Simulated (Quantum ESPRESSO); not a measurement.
# In2Te2, 2 layers, AA' stacking, stepped through the field along the normal, part 2 of 4

Wanted: a table for In2Te2, 2 layers, AA' stacking against the field along the normal, and what can be fitted to it.

Quantum ESPRESSO 7.5; plane-wave DFT, PBE, GBRV ultrasoft pseudopotentials.

So far. Step 2 (Relaxing cell and ions of the reference):  The last row is no step: it is a fresh SCF in the final cell with a new plane-wave basis, +1 meV from the row before.

### Step 3. Self-consistent run, 0 V/Å

The self-consistent run of this member.

Level of this step: plane-wave DFT, PBE, GBRV ultrasoft pseudopotentials (Quantum ESPRESSO 7.5).

m0.scf.in reads:

```
&control
  prefix = 'm0.scf'
  outdir = './out'
  pseudo_dir = './pseudo'
  calculation = 'scf'
  tprnfor = .true.
  tefield = .true.
  dipfield = .true.
/
&system
  ibrav = 0
  nat = 8
  ntyp = 2
  ecutwfc = 40
  ecutrho = 200
  occupations = 'smearing'
  smearing = 'fd'
  degauss = 0.002
  edir = 3
  emaxpos = 0.97
  eopreg = 0.04
  eamp = 0.0
  nbnd = 44
/
&electrons
  conv_thr = 1e-09
  mixing_beta = 0.4
  electron_maxstep = 120
  mixing_mode = 'plain'
/
ATOMIC_SPECIES
  Te  127.6000  te_pbe_v1.uspp.F.UPF
  In  114.8180  in_pbe_v1.4.uspp.F.UPF
CELL_PARAMETERS angstrom
  4.31690620300000 0.00000000000000 0.00000000000000
  -2.15845310100000 3.73855043800000 0.00000000000000
  0.00000000000000 0.00000000000000 30.79866700600000
ATOMIC_POSITIONS crystal
  Te  0.333333333300 0.666666666700 0.266018939700
  In  0.000000000000 0.000000000000 0.311668162700
  In  0.000000000000 0.000000000000 0.402236643800
  Te  0.333333333300 0.666666666700 0.447905437600
  Te  0.000000000000 0.000000000000 0.552094562400
  In  0.333333333300 0.666666666700 0.597763356200
  In  0.333333333300 0.666666666700 0.688331837300
  Te  0.000000000000 0.000000000000 0.733981060300
K_POINTS automatic
  6 6 1 0 0 0
```

On the command line:

```sh
> OMP_NUM_THREADS=1 mpirun -n 4 pw.x -nk 2 -in m0.scf.in > m0.scf.out
```

The log of the run:

```text
[banner, memory and clock lines left out]
Program PWSCF v.7.5 starts
[citation notice left out]

[...]
bravais-lattice index     =            0
     lattice parameter (alat)  =       8.1578  a.u.
     unit-cell volume          =    3354.3191 (a.u.)^3
     number of atoms/cell      =            8
     number of atomic types    =            2
     number of electrons       =        76.00
     number of Kohn-Sham states=           44
     kinetic-energy cutoff     =      40.0000  Ry
     charge density cutoff     =     200.0000  Ry
     scf convergence threshold =      1.0E-09
     mixing beta               =       0.4000
     number of iterations used =            8  plain     mixing
     Exchange-correlation=  SLA  PW   PBX  PBC
                           (   1   4   3   4   0   0   0)

[...]
PseudoPot. # 1 for Te read from file:
     ./pseudo/te_pbe_v1.uspp.F.UPF
     Pseudo is Ultrasoft + core correction, Zval =  6.0
     Generated by new atomic code, or converted to UPF format
     Using radial grid of  891 points,  5 beta functions with:
                l(1) =   0
                l(2) =   0
                l(3) =   1
                l(4) =   1
                l(5) =   2
     Q(r) pseudized with  6 coefficients,  rinner =    1.800   1.800   1.800
                                                       1.800   1.800

     PseudoPot. # 2 for In read from file:
     ./pseudo/in_pbe_v1.4.uspp.F.UPF
     Pseudo is Ultrasoft + core correction, Zval = 13.0
     Generated by new atomic code, or converted to UPF format
     Using radial grid of  889 points,  6 beta functions with:
                l(1) =   0
                l(2) =   0
                l(3) =   1
                l(4) =   1
                l(5) =   2
                l(6) =   2
     Q(r) pseudized with  6 coefficients,  rinner =    1.400   1.400   1.400
                                                       1.400   1.400

     atomic species   valence    mass     pseudopotential
     Te                6.00   127.60000     Te( 1.00)
     In               13.00   114.81800     In( 1.00)

     No symmetry found

[...]
number of k points=    20  Fermi-Dirac smearing, width (Ry)=  0.0020
[...]
Dense  grid:   160389 G-vectors     FFT dimensions: (  40,  40, 270)

     Smooth grid:   114883 G-vectors     FFT dimensions: (  36,  36, 240)

     Initial potential from superposition of free atoms

     starting charge      69.9991, renormalised to      76.0000

     negative rho (up, down):  3.380E-04 0.000E+00

     Adding external electric field

     Computed dipole along edir(3) :
        Dipole                0.0000 Ry au,          0.0000 Debye
        Dipole field          0.0000 Ry au,

        Potential amp.       -0.0000 Ry
        Total length         55.8730 bohr

     Starting wfcs are   52 randomized atomic wfcs

     per-process dynamical memory:   108.2 Mb

     Self-consistent Calculation

     iteration #  1     ecut=    40.00 Ry     beta= 0.40
     Davidson diagonalization with overlap
     ethr =  1.00E-02,  avg # of iterations =  2.4

     negative rho (up, down):  1.786E-04 0.000E+00

     Adding external electric field

     Computed dipole along edir(3) :
        Dipole                0.0000 Ry au,          0.0000 Debye
        Dipole field          0.0000 Ry au,

        Potential amp.       -0.0000 Ry
        Total length         55.8730 bohr

     total energy              =    -638.40547118 Ry
     estimated scf accuracy    <       8.07478089 Ry

     iteration #  2     ecut=    40.00 Ry     beta= 0.40
[...]
negative rho (up, down):  1.383E-04 0.000E+00

[...]
Dipole                0.0004 Ry au,          0.0010 Debye
[...]
total energy              =    -640.03542002 Ry
     estimated scf accuracy    <       0.19768259 Ry

     iteration #  3     ecut=    40.00 Ry     beta= 0.40
[...]
negative rho (up, down):  1.687E-04 0.000E+00

[...]
Dipole               -0.0005 Ry au,         -0.0013 Debye
[...]
total energy              =    -640.06935642 Ry
     estimated scf accuracy    <       0.16810120 Ry

     iteration #  4     ecut=    40.00 Ry     beta= 0.40
[...]
negative rho (up, down):  2.089E-04 0.000E+00

[...]
Dipole                0.0005 Ry au,          0.0012 Debye
[...]
total energy              =    -640.08305781 Ry
     estimated scf accuracy    <       0.12047645 Ry

     iteration #  5     ecut=    40.00 Ry     beta= 0.40
[...]
negative rho (up, down):  1.673E-04 0.000E+00

[...]
Dipole               -0.0018 Ry au,         -0.0045 Debye
[...]
total energy              =    -640.09302356 Ry
     estimated scf accuracy    <       0.01715721 Ry

     iteration #  6     ecut=    40.00 Ry     beta= 0.40
[...]
negative rho (up, down):  1.372E-04 0.000E+00

[...]
Dipole                0.0048 Ry au,          0.0122 Debye
[...]
total energy              =    -640.09469390 Ry
     estimated scf accuracy    <       0.00140552 Ry

[...]
iteration # 14     ecut=    40.00 Ry     beta= 0.40
[...]
negative rho (up, down):  1.274E-04 0.000E+00

[...]
Dipole               -0.0000 Ry au,         -0.0000 Debye
[...]
total energy              =    -640.09479672 Ry
     estimated scf accuracy    <       0.00000004 Ry

     iteration # 15     ecut=    40.00 Ry     beta= 0.40
[...]
negative rho (up, down):  1.274E-04 0.000E+00

[...]
Dipole               -0.0000 Ry au,         -0.0000 Debye
[...]
total energy              =    -640.09479673 Ry
     estimated scf accuracy    <          8.0E-09 Ry

     iteration # 16     ecut=    40.00 Ry     beta= 0.40
[...]
negative rho (up, down):  1.274E-04 0.000E+00

[...]
Dipole                0.0000 Ry au,          0.0000 Debye
[...]
total energy              =    -640.09479673 Ry
     estimated scf accuracy    <          1.7E-09 Ry

     iteration # 17     ecut=    40.00 Ry     beta= 0.40
[...]
negative rho (up, down):  1.274E-04 0.000E+00

[...]
Dipole               -0.0000 Ry au,         -0.0001 Debye
[...]
End of self-consistent calculation

          k = 0.0000 0.0000 0.0000 ( 14391 PWs)   bands (ev):

   -13.5954 -13.5953 -13.4201 -13.4201 -13.4201 -13.4201 -13.3348 -13.3348
   -13.3347 -13.3347 -13.3189 -13.3189 -13.3189 -13.3189 -13.1687 -13.1687
   -13.1686 -13.1686 -13.0576 -13.0574 -10.5443 -10.3314 -10.2887 -10.1640
    -4.6339  -4.3991  -2.6069  -2.0712   0.1854   0.1981   0.1981   0.3648
     0.3648   0.4122   0.4122   0.4966   0.4966   0.9487   2.0241   2.6756
     3.0960   3.1076   4.4731   4.4731

          k = 0.0000 0.1925 0.0000 ( 14324 PWs)   bands (ev):

   -13.5908 -13.5908 -13.4443 -13.4438 -13.4203 -13.4202 -13.3420 -13.3417
   -13.3340 -13.3339 -13.3254 -13.3253 -13.3089 -13.3088 -13.1822 -13.1819
   -13.1702 -13.1701 -13.0443 -13.0442 -10.3270 -10.1217 -10.0817  -9.9655
    -4.5301  -4.3750  -2.6156  -2.4247  -1.1271  -0.8899  -0.7808  -0.4631
    -0.1553   0.0314   0.0989   0.2149   0.4609   0.9252   2.9338   3.0701
     3.3346   3.5390   4.4748   4.6196

[...]
the Fermi energy is     1.4568 ev

!    total energy              =    -640.09479673 Ry
     estimated scf accuracy    <          1.3E-10 Ry
     smearing contrib. (-TS)   =      -0.00000000 Ry
     internal energy E=F+TS    =    -640.09479673 Ry

     The total energy is F=E-TS. E is the sum of the following terms:
     one-electron contribution =   -2825.53658988 Ry
     hartree contribution      =    1446.72180696 Ry
     xc contribution           =    -208.85791699 Ry
     ewald contribution        =     947.57790317 Ry
     electric field correction =       0.00000000 Ry

     convergence has been achieved in  17 iterations

     negative rho (up, down):  1.274E-04 0.000E+00

     Forces acting on atoms (cartesian axes, Ry/au):

     atom    1 type  1   force =     0.00000004    0.00000004   -0.00328986
     atom    2 type  2   force =    -0.00000004   -0.00000001   -0.00234515
     atom    3 type  2   force =    -0.00000006   -0.00000001    0.00028212
     atom    4 type  1   force =     0.00000004    0.00000002   -0.00063789
     atom    5 type  1   force =     0.00000003    0.00000001    0.00063926
     atom    6 type  2   force =    -0.00000001    0.00000001   -0.00028461
     atom    7 type  2   force =    -0.00000004   -0.00000006    0.00234375
     atom    8 type  1   force =     0.00000004    0.00000001    0.00329238

     Total force =     0.005799     Total SCF correction =     0.000072

[...]
```

The job ended after 2.6 min (4 MPI ranks of Arm Neoverse V1, shared host; peak memory 1 GiB).

This step gave:

| Quantity | Value |
| --- | --- |
| free energy | -8708.9334 eV |
| Fermi energy | 1.457 eV |
| dipole along the normal | -2.08e-5 e·Å |
| valence top, on the run's zero | 0.9487 eV |
| conduction bottom, on the run's zero | 1.962 eV |
| gap by band count | 1.013 eV |

### Step 4. Potential by pp.x, 0 V/Å

plot_num = 11 writes the bare and Hartree potential, from which vacuum levels or, in a crystal, the mean potential are read.

m0.pot.in reads:

```
&inputpp
  prefix = 'm0.scf'
  outdir = './out'
  filplot = 'm0.pot.dat'
  plot_num = 11
/
```

On the command line:

```sh
> OMP_NUM_THREADS=1 mpirun -n 4 pp.x -in m0.pot.in > m0.pot.out
```

The log of the run:

```text
[banner, memory and clock lines left out]
Program POST-PROC v.7.5 starts

          URL

     ./out/m0.scf.save/

     IMPORTANT: XC functional enforced from input :
     Exchange-correlation= PBE
                           (   1   4   3   4   0   0   0)
     Any further DFT definition will be discarded
     Please, verify this is what you really want

     negative rho (up, down):  1.274E-04 0.000E+00

     Adding external electric field

     Computed dipole along edir(3) :
        Dipole               -0.0000 Ry au,         -0.0001 Debye
        Dipole field         -0.0000 Ry au,

        Potential amp.        0.0000 Ry
        Total length         55.8730 bohr

     Calling punch_plot, plot_num =  11

     Adding external electric field

     Computed dipole along edir(3) :
        Dipole               -0.0000 Ry au,         -0.0001 Debye
        Dipole field         -0.0000 Ry au,

        Potential amp.        0.0000 Ry
        Total length         55.8730 bohr

     Writing data to file  m0.pot.dat
     Message from routine chdens:
     namelist plot not found or invalid, exiting
```

It took 1.3 s on 4 MPI ranks; peak memory 0.16 GiB; 4.8 s of CPU time.

Numbers from this step:

* slope of the potential above: 1.09e-4 eV/Å
* upper vacuum line continued to the top atoms, over the valence top: 5.119 eV
* slope of the potential below: -7.89e-5 eV/Å
* lower vacuum line continued to the bottom atoms, over the valence top: 5.119 eV
* vacuum level at the upper face over the valence top of the mesh: 5.119 eV
* vacuum level at the lower face over the valence top of the mesh: 5.119 eV

The potential energy, planar mean oscillates, so the rows of the table below give means over windows of 2.74 Å about each position, cut where the curve ends. Its maxima inside the range that stand out by 2 % of the span (Å: eV): 8.2: 15.5, 11.0: 2.79, 13.8: 15.6, 15.4: 4.08, 17.0: 15.6, 19.8: 2.79, 22.6: 15.5. Its minima: 7.3: 2.35, 9.6: -8.04, 12.4: -8.09, 14.7: 2.23, 16.1: 2.23, 18.4: -8.09, 21.2: -8.04, 23.5: 2.35.

Electrostatic potential energy of an electron, with the sawtooth; zero at the highest filled level of the SCF mesh. The potential energy, planar mean by z; means over each step:

```
z (Å)  potential energy, planar mean (eV)
 1.37                                5.12
 4.11                                5.12
 6.85                                6.16
 9.59                              -0.556
12.33                              -0.883
15.07                                5.83
17.81                                1.79
20.55                               -2.28
23.29                                7.10
26.03                                5.10
28.77                                5.12
```

(Part 2 of 4 ends here.)

[Logs are printed without paths, hosts, clocks, repeated set-up lines and the standing remarks that a program may print on its own settings, such as how far it seeks lower states.]

[Hosts, paths, dates, database ids (printed as entryN), source tags and the programs' standing remarks are cut or masked in the printed files.]

[Maps of the electrostatic potential energy from the unnamed code leave out the sawtooth potential of an applied field or a dipole correction, so their vacuum need not be flat; planar profiles and work functions include it.]
